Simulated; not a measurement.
# W2N monolayer: a soft mode frozen in, part 2 of 3

Wanted: the energy along a soft mode of W2N monolayer and the structure at the end.

DFT PBEsol, scalar-relativistic, plane waves, PAW.

So far, highest frequency on the path or at a solved wavevector (cm⁻¹): step 2 (the dispersion) 609. Also lowest frequency on the path (cm⁻¹): step 2 -80.5.

## 6. Relaxing from the distorted cell

Starting from the lowest point found, all atoms and the cell are let go, so that strain and other modes of the same symmetry can join in.

The program solves this slab on a cell height of its own, 29.7 Å, in place of the one typed.

input.yaml

```yaml
crystal:
  lattice:
    - [2.7572366177, 0.0, 0.0]
    - [0.0, 4.7756739104, 0.0]
    - [0.0, 0.0, 28.6]
  atoms:
    - { symbol: "N", position: [0.5, 0.5167255687, 0.3494945819] }
    - { symbol: "N", position: [0.0, -0.0167255687, 0.3498061175] }
    - { symbol: W, position: [0.0, 0.3342573703, 0.3982109666] }
    - { symbol: W, position: [0.5, 0.8324092963, 0.4016097971] }
    - { symbol: W, position: [0.5, 0.1657426297, 0.3010897328] }
    - { symbol: W, position: [1.0, 0.6675907037, 0.2976909023] }
  periodic: [true, true, false]
kpoints:
  mp_grid: { grid: [12, 8, 1] }
hamiltonian:
  xc: pbesol
scf:
  occupations: { method: methfessel_paxton, width: 0.15 }
output:
  forces: true
  stress: true
  eigenvalues: true
  write_density: true
  write_potential: true
  elf: true
  volumetric_format: npy
relax:
  adjacent_minimum: "off"
  f_tol: 0.002
  max_steps: 120
  cell: { stress_2d_tol: 0.005 }
```

Run with:

```bash
$ dft run input.yaml --threads 8 --pin off --max-ram 14336MiB --backend cpu --events-out ev --progress --plain --runs-dir out
```

Numbers of over 12 decimals in the logs are rounded to 6 here.

The program printed:

```text
[...]
Crystal: 6 atoms, lattice volume = 391.661 Å³
Basis set: ecut = 420 eV, 7661 PW (Γ), exchange–correlation on 40×64×400 points (8 copies of the dense FFT grid, shifted against one another)
Bands: 40, of which v1, the nominal top of the filled ones, is band 33 counted from 1 (32 counted from 0)
Symmetry: 4 space group operations
[...]
k-points: 35 of 96
[...]
SCF iter   1: F=—  HF=-41777.918447 eV  |F-HF|=—  |Δ(HF+E_count)|=         —  Δρ=1.18e-2  dr2=8.24e-1  ethr=1.77e-3  ⟨swp⟩=12.5  Hψ=10112  notcnv=0
[...]
SCF iter  10: F=-41777.783995 eV  HF=-41777.783995 eV  |F-HF|=6.11e-10  |Δ(HF+E_count)|=   3.16e-8  S|Δr|=    0.00e0  Δρ=3.09e-7  dr2=4.57e-10  ethr=5.01e-12  ⟨swp⟩=13.7  Hψ=14653  notcnv=0
SCF 1 converged in 10 iterations: F = -41777.783995 eV  dr2 = 4.57e-10
[...]
relax step   1: F+E_penalty+E_count = -41777.78399454 eV  Δ(F+E_penalty+E_count) = +0.000e0 eV  max|allowed force component| = 1.880e-1 eV/Å  Δτ_max = 0.0000 Å  P = -0.013 N/m  Ω = 391.661 Å³  fix = [c, alpha, beta]  reactions: c +0.000 N/m; alpha -0.000 N/m/rad  (10 SCF iters, dr2 threshold 1.00e-7 eV, accepted)
Crystal: 6 atoms, lattice volume = 392.631 Å³
Basis set: ecut = 420 eV, 7683 PW (Γ), exchange–correlation on 40×64×400 points (8 copies of the dense FFT grid, shifted against one another)
[...]
iter 1 solved again at ethr=5.75e-6 eV; its pass at ethr=3.10e-3 eV (dr2=3.79e-3 eV) is discarded
[...]
SCF iter   6: F=-41777.789156 eV  HF=-41777.789155 eV  |F-HF|=2.06e-7  |Δ(HF+E_count)|=   7.24e-7  S|Δr|=    0.00e0  Δρ=4.45e-6  dr2=9.88e-8  ethr=9.09e-10  ⟨swp⟩=29.0  Hψ=20529  notcnv=0
SCF 2 converged in 6 iterations: F = -41777.789156 eV  dr2 = 9.88e-8
relax step   2: F+E_penalty+E_count = -41777.78915554 eV  Δ(F+E_penalty+E_count) = -5.161e-3 eV  max|allowed force component| = 9.187e-2 eV/Å  Δτ_max = 0.0191 Å  P = -0.140 N/m  Ω = 392.631 Å³  energy of the carried Pulay correction = -3.566e-4 eV  fix = [c, alpha, beta]  reactions: c -0.000 N/m; alpha +0.000 N/m/rad  (6 SCF iters, dr2 threshold 6.00e-7 eV, accepted)
Crystal: 6 atoms, lattice volume = 392.795 Å³
Basis set: ecut = 420 eV, 7695 PW (Γ), exchange–correlation on 40×64×400 points (8 copies of the dense FFT grid, shifted against one another)
[...]
SCF iter   6: F=-41777.791275 eV  HF=-41777.791275 eV  |F-HF|=9.83e-8  |Δ(HF+E_count)|=   2.89e-7  S|Δr|=    0.00e0  Δρ=3.50e-6  dr2=8.09e-8  ethr=7.99e-10  ⟨swp⟩=20.3  Hψ=17242  notcnv=0
SCF 3 converged in 6 iterations: F = -41777.791275 eV  dr2 = 8.09e-8
relax step   3: F+E_penalty+E_count = -41777.79127522 eV  Δ(F+E_penalty+E_count) = -2.120e-3 eV  max|allowed force component| = 1.045e-1 eV/Å  Δτ_max = 0.0160 Å  P = +0.136 N/m  Ω = 392.795 Å³  energy of the carried Pulay correction = -4.170e-4 eV  fix = [c, alpha, beta]  reactions: c +0.000 N/m; alpha -0.000 N/m/rad  (6 SCF iters, dr2 threshold 5.28e-7 eV, accepted)
[... from here on, the SCF cycles and remarks between the steps are left out ...]
relax step   4: F+E_penalty+E_count = -41777.79179960 eV  Δ(F+E_penalty+E_count) = -5.244e-4 eV  max|allowed force component| = 3.781e-2 eV/Å  Δτ_max = 0.0169 Å  P = -0.338 N/m  Ω = 394.293 Å³  energy of the carried Pulay correction = -9.658e-4 eV  fix = [c, alpha, beta]  reactions: c -0.000 N/m; alpha +0.000 N/m/rad  (6 SCF iters, dr2 threshold 6.00e-7 eV, accepted)
relax step   5: F+E_penalty+E_count = -41777.79205940 eV  Δ(F+E_penalty+E_count) = -2.598e-4 eV  max|allowed force component| = 5.780e-2 eV/Å  Δτ_max = 0.0056 Å  P = +0.510 N/m  Ω = 393.083 Å³  energy of the carried Pulay correction = -5.226e-4 eV  fix = [c, alpha, beta]  (5 SCF iters, dr2 threshold 2.05e-7 eV, rejected (line search))
relax step   6: F+E_penalty+E_count = -41777.79242618 eV  Δ(F+E_penalty+E_count) = -6.266e-4 eV  max|allowed force component| = 7.991e-3 eV/Å  Δτ_max = 0.0038 Å  P = -0.009 N/m  Ω = 393.708 Å³  energy of the carried Pulay correction = -7.516e-4 eV  fix = [c, alpha, beta]  reactions: c +0.000 N/m; alpha -0.000 N/m/rad  (10 SCF iters, accepted)
relax step   7: F+E_penalty+E_count = -41777.79242607 eV  Δ(F+E_penalty+E_count) = +1.084e-7 eV  max|allowed force component| = 5.920e-4 eV/Å  Δτ_max = 0.0004 Å  P = +0.002 N/m  Ω = 393.719 Å³  energy of the carried Pulay correction = -7.558e-4 eV  fix = [c, alpha, beta]  reactions: c +0.000 N/m; alpha -0.000 N/m/rad  (4 SCF iters, dr2 threshold 3.99e-9 eV, accepted)
relax step   8: F+E_penalty+E_count = -41777.79242451 eV  Δ(F+E_penalty+E_count) = +1.561e-6 eV  max|allowed force component| = 1.079e-4 eV/Å  Δτ_max = 0.0001 Å  P = +0.001 N/m  Ω = 393.724 Å³  energy of the carried Pulay correction = -7.575e-4 eV  fix = [c, alpha, beta]  reactions: c +0.000 N/m; alpha -0.000 N/m/rad  (5 SCF iters, dr2 threshold 4.12e-11 eV, accepted)
relax step   9: F+E_penalty+E_count = -41777.79327084 eV  Δ(F+E_penalty+E_count) = -8.463e-4 eV  max|allowed force component| = 1.374e-4 eV/Å  Δτ_max = 0.0000 Å  P = +0.012 N/m  Ω = 393.724 Å³  fix = [c, alpha, beta]  reactions: c +0.000 N/m; alpha -0.000 N/m/rad  stress off target by 2.13e-2 N/m on what of the cell is left free  SCF on the basis re-selected at this cell (its energy is not comparable with the rows above)  (8 SCF iters)
relax step  10: F+E_penalty+E_count = -41777.79325906 eV  Δ(F+E_penalty+E_count) = +1.179e-5 eV  max|allowed force component| = 2.612e-4 eV/Å  Δτ_max = 0.0002 Å  P = +0.000 N/m  Ω = 393.758 Å³  energy of the carried Pulay correction = -1.271e-5 eV  fix = [c, alpha, beta]  reactions: c -0.000 N/m; alpha +0.000 N/m/rad  (5 SCF iters, dr2 threshold 6.73e-10 eV, accepted)
[...]
SCF iter   1: F=—  HF=-41777.793406 eV  |F-HF|=—  |Δ(HF+E_count)|=         —  Δρ=5.54e-6  dr2=4.34e-9  ethr=1.37e-7  ⟨swp⟩=9.0  Hψ=18382  notcnv=0
eigensolver tolerance schedule: the retry pair's looser diagonalisation over-reported the residual by 20821.42 of it (diagonalisation noise at 11.40 of the residual, at the tolerance the schedule requests for it); recorded, not acted on — ethr = c·dr2/N_el stays at c = 1.0e-1
SCF iter   2: F=—  HF=-41777.793269 eV  |F-HF|=—  |Δ(HF+E_count)|=   1.38e-4  S|Δr|=    0.00e0  Δρ=1.05e-6  dr2=4.02e-9  ethr=6.57e-12  ⟨swp⟩=8.7  Hψ=7788  notcnv=0
[...]
SCF iter   7: F=-41777.793269 eV  HF=-41777.793269 eV  |F-HF|=6.55e-11  |Δ(HF+E_count)|=    0.00e0  S|Δr|=    0.00e0  Δρ=4.41e-9  dr2=1.22e-13  ethr=1.00e-12  ⟨swp⟩=14.7  Hψ=9317  notcnv=0
SCF 11 converged in 7 iterations: F = -41777.793269 eV  dr2 = 1.22e-13
relax step  11: F+E_penalty+E_count = -41777.79326872 eV  Δ(F+E_penalty+E_count) = -9.662e-6 eV  max|allowed force component| = 2.695e-4 eV/Å  Δτ_max = 0.0000 Å  P = +0.000 N/m  Ω = 393.758 Å³  fix = [c, alpha, beta]  reactions: c +0.000 N/m; alpha -0.000 N/m/rad  stress off target by 9.87e-5 N/m on what of the cell is left free  SCF on the basis re-selected at this cell (its energy is not comparable with the rows above)  (7 SCF iters)
[...]
SCF converged after 7 iterations
[...]
Free energy (F): -41777.793269 eV
[...]
Internal energy: -41777.795592 eV  (E = F + TS)
E sigma→0 (E₀):  -41777.793850 eV
Entropy (-TS):   0.002323 eV (0.387 meV/atom)
Fermi energy:    -5.445204 eV
[...]
--- Forces (eV/Å), atoms counted from 1 ---
  atom   1  N      0.00000000     0.00026954     0.00015637
  atom   2  N      0.00000000    -0.00026954    -0.00015637
  atom   3  W      0.00000000    -0.00006826     0.00011242
  atom   4  W      0.00000000     0.00009206    -0.00010891
  atom   5  W      0.00000000     0.00006826    -0.00011242
  atom   6  W      0.00000000    -0.00009206     0.00010891
  max |Σ_I F_I| component: 0.00e0 eV/Å
--- 2D stress c σ (N/m, compression-positive) ---
        0.000039      -0.000000      -0.000000
       -0.000000       0.000099      -0.000000
       -0.000000      -0.000000       0.000000
  P = ½ c Tr σ = 0.0001 N/m
--- Band table (eV; the first three rows and the last of 35) ---
  k-point 0: bands = [... 29 lower, -6.5718, -6.5700, -6.3452, -6.0952, -5.4154, -4.9292, -4.5335, -4.0682, ... 3 higher]
  k-point 1: bands = [... 29 lower, -6.7470, -6.3417, -6.1966, -6.0686, -5.7292, -5.0312, -4.6175, -4.1049, ... 3 higher]
  k-point 2: bands = [... 29 lower, -6.5861, -6.4509, -6.3778, -5.9289, -5.7593, -5.1979, -4.6568, -4.2530, ... 3 higher]
  k-point 34: bands = [... 29 lower, -6.1933, -5.3531, -5.3531, -4.4970, -4.4970, -3.7190, -3.7190, -2.7812, ... 3 higher]
--- Relaxed structure (9 steps of the walk, 8 accepted, 2 SCFs on fresh bases) ---
  F+E_penalty+E_count = -41777.79326872 eV   max|allowed force component| = 2.695e-4 eV/Å   (the final SCF, on the basis selected at the relaxed cell)
  cell:  # Å, volume = 393.7582 Å³
    - [2.753819, 0, 0]
    - [0, 4.807203, 0]
    - [0, 0, 29.74416078256]
  atoms:
    - { symbol: N, position: [0.5, 0.523896, 0.335808] }
    - { symbol: N, position: [0, -0.023896, 0.336593] }
    - { symbol: W, position: [0, 0.332936, 0.381354] }
    - { symbol: W, position: [0.5, 0.829501, 0.386521] }
    - { symbol: W, position: [0.5, 0.167064, 0.291047] }
    - { symbol: W, position: [1.0, 0.670499, 0.285880] }
```

Elapsed: 68 s, on 8 threads of Arm Neoverse V2, shared host; peak memory 1.4 GiB; 8.7 min of CPU time.

Step by step:

```csv
step,energy less that of the first step (eV),largest force component (eV/Å),volume (Å³)
1,0.0000,0.1880,391.66
2,-0.0052,0.0919,392.63
3,-0.0073,0.1045,392.80
4,-0.0078,0.0378,394.29
5,-0.0081,0.0578,393.08
6,-0.0084,0.0080,393.71
7,-0.0084,0.0006,393.72
8,-0.0084,0.0001,393.72
9*,-0.0093,0.0001,393.72
10,-0.0093,0.0003,393.76
11*,-0.0093,0.0003,393.76
```

Relaxation steps marked * repeat the geometry before them on a plane-wave basis chosen anew for their cell, so energy and pressure can jump there. Relaxation step 5 was tried and not accepted.

Forces are held to the 4 operations that the run works with; a distortion that breaks them can't arise in this run.

```csv
cell as run,before,after,change
a (Å),2.757,2.754,-0.1 %
b (Å),4.776,4.807,+0.7 %
```

The atoms that moved most (Å, along periodic axes as changes of fractional coordinates times the final cell, across vacuum about the mean position):

```csv
atom,dx,dy,dz,length
W5,0.000,0.006,0.046,0.046
W3,0.000,-0.006,-0.046,0.046
N2,0.000,-0.034,0.007,0.035
N1,0.000,0.034,-0.007,0.035
W4,0.000,-0.014,0.011,0.018
W6,0.000,0.014,-0.011,0.018
```

Final coordinates:

```xyz
6
Lattice="2.7538 0.0000 0.0000 0.0000 4.8072 0.0000 0.0000 0.0000 29.7442" Properties=species:S:1:pos:R:3
N     1.3769    2.5185    9.9883
N     0.0000   -0.1149   10.0117
W     0.0000    1.6005   11.3431
W     1.3769    3.9876   11.4967
W     1.3769    0.8031    8.6569
W     2.7538    3.2232    8.5033
```

This step gave:

```yaml
area_per_atom: 2.206 Å²
```

Electrostatic potential energy in the bc plane at fractional x = 0.000, with atoms of N and W within 0.2 Å of it. With pseudopotentials it is smooth inside the atoms' cores, unlike the true potential.

Ten even steps from '_' (-43 eV) to '@' (0 eV), each cell a mean:
```
@@@@@@@@@@@@@@@@@@@@@@@@@@@@
@@@@@@@@@@@@@@@@@@@@@@@@@@@@
@@@@@@@@@@@@@@@@@@@@@@@@@@@@
@@@@@@@@@@@@@@@@@@@@@@@@@@@@
@@@@@@@@@@@@@@@@@@@@@@@@@@@@
@@@@@@@@@@@@@@@@@@@@@@@@@@@@
@@@@@@@@@@@@@@@@@@@@@@@@@@@@
@@@@@@@@@@@@@@@@@@@@@@@@@@@@
@@@@@@@@@@@@@@@@@@@@@@@@@@@@
@@@@@@@@@@@@@@@@@@@@@@@@@@@@
@@@@@@@@@@@@@@@@@@@@@@@@@@@@
@@@@@@@@@@@@@@@@@@@@@@@@@@@@
@@@@@@@@@@@@@@@@@@@@@@@@@@@@
@@@@@@%%%%%%%%@@@@@@@@@@@@@@
%%##==________==%%%%%%%%%%%%
::==**==----==**%%%%%%##==::
++**##%%%%%%##==::::::--++++
@@%%%%%%@@@@##==......--**%%
@@@@@@@@@@@@@@@@@@@@@@@@@@@@
@@@@@@@@@@@@@@@@@@@@@@@@@@@@
@@@@@@@@@@@@@@@@@@@@@@@@@@@@
@@@@@@@@@@@@@@@@@@@@@@@@@@@@
@@@@@@@@@@@@@@@@@@@@@@@@@@@@
@@@@@@@@@@@@@@@@@@@@@@@@@@@@
```
Columns run along b (4.8 Å; values clipped at the 3rd and 97th percentile), rows up along c (29.7 Å). Atoms in or near the plane, at fractional coordinates: N at (0.98, 0.34), W at (0.33, 0.38), W at (0.67, 0.29).

ELF in the bc plane at fractional x = 0.000, with atoms of N and W within 0.2 Å of it. It is the smooth field of the valence electrons, not physical close to the nuclei.

Ten even steps from '0' (0.00) to '9' (0.65), each cell a mean:
```
00000000000000
00000000000000
00000000000000
00000000000000
00000000000000
00000000000000
00000000000000
00000000000000
00000000000000
00000000000000
00000000000000
00000000000000
11000001111111
87421124788778
75696785798666
79655542223797
77545434656777
98889955767647
65555531111135
00000000000000
00000000000000
00000000000000
00000000000000
00000000000000
```
Columns run along b (4.8 Å), rows up along c (29.7 Å). Atoms in or near the plane, at fractional coordinates: N at (0.98, 0.34), W at (0.33, 0.38), W at (0.67, 0.29).

Valence density in the bc plane at fractional x = 0.000, with atoms of N and W within 0.2 Å of it. It is the smooth field of the valence electrons, not physical close to the nuclei.

Values in e/Å³, 24 rows by 14 columns, each cell a mean:
```
0.0 0.0 0.0 0.0 0.0 0.0 0.0 0.0 0.0 0.0 0.0 0.0 0.0 0.0
0.0 0.0 0.0 0.0 0.0 0.0 0.0 0.0 0.0 0.0 0.0 0.0 0.0 0.0
0.0 0.0 0.0 0.0 0.0 0.0 0.0 0.0 0.0 0.0 0.0 0.0 0.0 0.0
0.0 0.0 0.0 0.0 0.0 0.0 0.0 0.0 0.0 0.0 0.0 0.0 0.0 0.0
0.0 0.0 0.0 0.0 0.0 0.0 0.0 0.0 0.0 0.0 0.0 0.0 0.0 0.0
0.0 0.0 0.0 0.0 0.0 0.0 0.0 0.0 0.0 0.0 0.0 0.0 0.0 0.0
0.0 0.0 0.0 0.0 0.0 0.0 0.0 0.0 0.0 0.0 0.0 0.0 0.0 0.0
0.0 0.0 0.0 0.0 0.0 0.0 0.0 0.0 0.0 0.0 0.0 0.0 0.0 0.0
0.0 0.0 0.0 0.0 0.0 0.0 0.0 0.0 0.0 0.0 0.0 0.0 0.0 0.0
0.0 0.0 0.0 0.0 0.0 0.0 0.0 0.0 0.0 0.0 0.0 0.0 0.0 0.0
0.0 0.0 0.0 0.0 0.0 0.0 0.0 0.0 0.0 0.0 0.0 0.0 0.0 0.0
0.0 0.0 0.0 0.0 0.0 0.0 0.0 0.0 0.0 0.0 0.0 0.0 0.0 0.0
0.0 0.0 0.0 0.0 0.0 0.0 0.0 0.0 0.0 0.0 0.0 0.0 0.0 0.0
0.1 0.1 0.1 0.1 0.1 0.1 0.1 0.1 0.1 0.1 0.1 0.1 0.1 0.1
0.3 0.4 1.1 3.0 3.9 3.9 2.8 1.0 0.4 0.3 0.4 0.4 0.4 0.3
2.2 1.3 0.8 1.2 1.8 1.8 1.1 0.4 0.2 0.2 0.3 0.5 1.4 2.3
1.2 0.8 0.4 0.3 0.3 0.3 0.4 1.0 2.2 2.7 2.5 1.6 1.0 1.3
0.3 0.3 0.3 0.3 0.3 0.3 0.4 1.1 2.7 3.2 3.0 1.7 0.5 0.3
0.0 0.0 0.0 0.0 0.0 0.0 0.0 0.0 0.1 0.1 0.1 0.0 0.0 0.0
0.0 0.0 0.0 0.0 0.0 0.0 0.0 0.0 0.0 0.0 0.0 0.0 0.0 0.0
0.0 0.0 0.0 0.0 0.0 0.0 0.0 0.0 0.0 0.0 0.0 0.0 0.0 0.0
0.0 0.0 0.0 0.0 0.0 0.0 0.0 0.0 0.0 0.0 0.0 0.0 0.0 0.0
0.0 0.0 0.0 0.0 0.0 0.0 0.0 0.0 0.0 0.0 0.0 0.0 0.0 0.0
0.0 0.0 0.0 0.0 0.0 0.0 0.0 0.0 0.0 0.0 0.0 0.0 0.0 0.0
```
Columns run along b (4.8 Å), rows up along c (29.7 Å). Atoms in or near the plane, at fractional coordinates: N at (0.98, 0.34), W at (0.33, 0.38), W at (0.67, 0.29).

The distorted start has space group P2_1/m; the relaxation ends in P2_1/m.

## 7. The new phase in its own primitive cell

The relaxed structure is symmetrised, reduced to its primitive cell and relaxed tightly, as its phonons need.

input.yaml

```yaml
crystal:
  lattice:
    - [2.7538186819, 0.0, 0.0]
    - [0.0, 4.8072034089, 0.0]
    - [0.0, 0.0, 29.7441607826]
  atoms:
    - { symbol: "N", position: [0.5, 0.5238955739, 0.3358075318] }
    - { symbol: "N", position: [0.0, -0.0238955739, 0.3365933522] }
    - { symbol: W, position: [0.0, 0.3329356779, 0.3813540004] }
    - { symbol: W, position: [0.5, 0.8295005442, 0.3865211462] }
    - { symbol: W, position: [0.5, 0.1670643221, 0.2910468836] }
    - { symbol: W, position: [1.0, 0.6704994558, 0.2858797378] }
  periodic: [true, true, false]
kpoints:
  mp_grid: { grid: [14, 8, 1] }
hamiltonian:
  xc: pbesol
scf:
  occupations: { method: methfessel_paxton, width: 0.15 }
output:
  forces: true
  stress: true
  eigenvalues: true
relax:
  adjacent_minimum: "off"
  f_tol: 0.001
  max_steps: 60
  cell: { stress_2d_tol: 0.002 }
```

The program printed:

```text
[...]
Crystal: 6 atoms, lattice volume = 393.758 Å³
Basis set: ecut = 420 eV, 7719 PW (Γ), exchange–correlation on 40×72×400 points (8 copies of the dense FFT grid, shifted against one another)
Bands: 40, of which v1, the nominal top of the filled ones, is band 33 counted from 1 (32 counted from 0)
Symmetry: 4 space group operations
[...]
k-points: 40 of 112
[...]
cell:  # Å, volume = 393.2599 Å³
    - [2.756582, 0.0, 0.0]
    - [0.0, 4.796307, 0]
    - [0.0, 0, 29.7441607826]
  atoms:
    - { symbol: N, position: [0.5, 0.522698, 0.335875] }
    - { symbol: N, position: [0.0, -0.022698, 0.336525] }
    - { symbol: W, position: [0.0, 0.333564, 0.381597] }
    - { symbol: W, position: [0.5, 0.830083, 0.386508] }
    - { symbol: W, position: [0.5, 0.166436, 0.290804] }
    - { symbol: W, position: [1.0, 0.669917, 0.285893] }
[key lines of the parts left out:]
SCF converged after 10 iterations
Free energy (F): -41777.798724 eV
Fermi energy:    -5.466407 eV
P = ½ c Tr σ = -0.0001 N/m
```

The job ended after 56 s (8 threads; peak memory 1.4 GiB; 7.1 min of CPU time).

Relaxation path:

```csv
step,energy less that of the first step (eV),largest force component (eV/Å),volume (Å³)
1,0.0000,0.0162,393.76
2,-0.0006,0.0226,393.38
3,-0.0007,0.0154,393.44
4,-0.0008,0.0065,393.28
5,-0.0008,0.0033,393.27
6,-0.0008,0.0001,393.26
7*,-0.0006,0.0001,393.26
8,-0.0006,0.0001,393.26
9*,-0.0006,0.0001,393.26
```

Relaxation steps marked * repeat the geometry before them on a plane-wave basis chosen anew for their cell, so energy and pressure can jump there.

The run keeps the 4 symmetry operations that it works with, so distortions that break them were not tested.

```csv
cell as run,before,after,change
a (Å),2.754,2.757,+0.1 %
b (Å),4.807,4.796,-0.2 %
```

Final coordinates:

```xyz
6
Lattice="2.7566 0.0000 0.0000 0.0000 4.7963 0.0000 0.0000 0.0000 29.7442" Properties=species:S:1:pos:R:3
N     1.3783    2.5070    9.9903
N     0.0000   -0.1089   10.0097
W     0.0000    1.5999   11.3503
W     1.3783    3.9813   11.4964
W     1.3783    0.7983    8.6497
W     2.7566    3.2131    8.5036
```

Numbers from this step:

```
area per atom : 2.204 Å²
```

The largest force component left is 0.098 meV/Å, within the tolerances set.

(Continued in part 3 of 3.)

[Logs are printed without paths, hosts, clocks, repeated set-up lines and the standing remarks that a program may print on its own settings, such as how far it seeks lower states.]

[Hosts, paths, dates, database ids (printed as entryN), source tags and the programs' standing remarks are cut or masked in the printed files.]
